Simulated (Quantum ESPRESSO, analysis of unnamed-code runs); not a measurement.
Entries from a set of simulations; values are calculated unless marked as measured.

Vibrations at H_i in SiC (F-43m) from displaced atoms (Quantum ESPRESSO). The cell holds 55 atoms: 27 Si, 27 C and 1 H. Cell: a = 9.288 Å, b = 9.288 Å, c = 9.288 Å, α = 60.0°, β = 60.0°, γ = 60.0°. It derives from SiC. Nearest the centre at fractional (0.375, 0.375, 0.542): H55 at 0.16 Å, C28 at 1.24 Å, Si29 at 1.59 Å, C30 at 2.43 Å, C12 at 2.43 Å, C24 at 2.44 Å, Si45 at 2.45 Å, Si33 at 2.45 Å. The calculation used Quantum ESPRESSO plane-wave DFT, PBE, GBRV 1.5 PBE potentials; relaxation of all atoms of a defect supercell at fixed charge in a uniform background (and 2 further levels or steps) in Quantum ESPRESSO 7.5 and analysis of the unnamed code runs 0.2.0, with cutoff 612.256 eV, 117 bands, valence Si: 4.0, H: 1.0, C: 4.0 e, potential kinds Si: us, H: us, C: us in one of its runs. The atoms displaced is 6. The highest modes are 3200, 860, 858, 690 cm⁻¹. The highest mode lies on are H55, share 0.94. It took 37 runs, 24 min in all on 4 MPI ranks of Arm Neoverse V2, shared host (the runs of this entry). The highest mode lies at 3200 cm⁻¹, with a share of 0.94 on H55. In the relaxed cell the nearest neighbours of H55 are C28 at 1.08 Å, Si29 at 1.74 Å and Si33 at 2.32 Å. The program's warnings: negative rho. Limits: harmonic modes at zero temperature, one cell at the zone centre, and PBE's own bond lengths, which move frequencies by a few per cent; hydrogen in a bridge or a short hydrogen bond is strongly anharmonic, and modes on the outer displaced atoms depend on the cut.

[Hosts, paths, dates, database ids (printed as entryN), source tags and the programs' standing remarks are cut or masked in the printed files.]
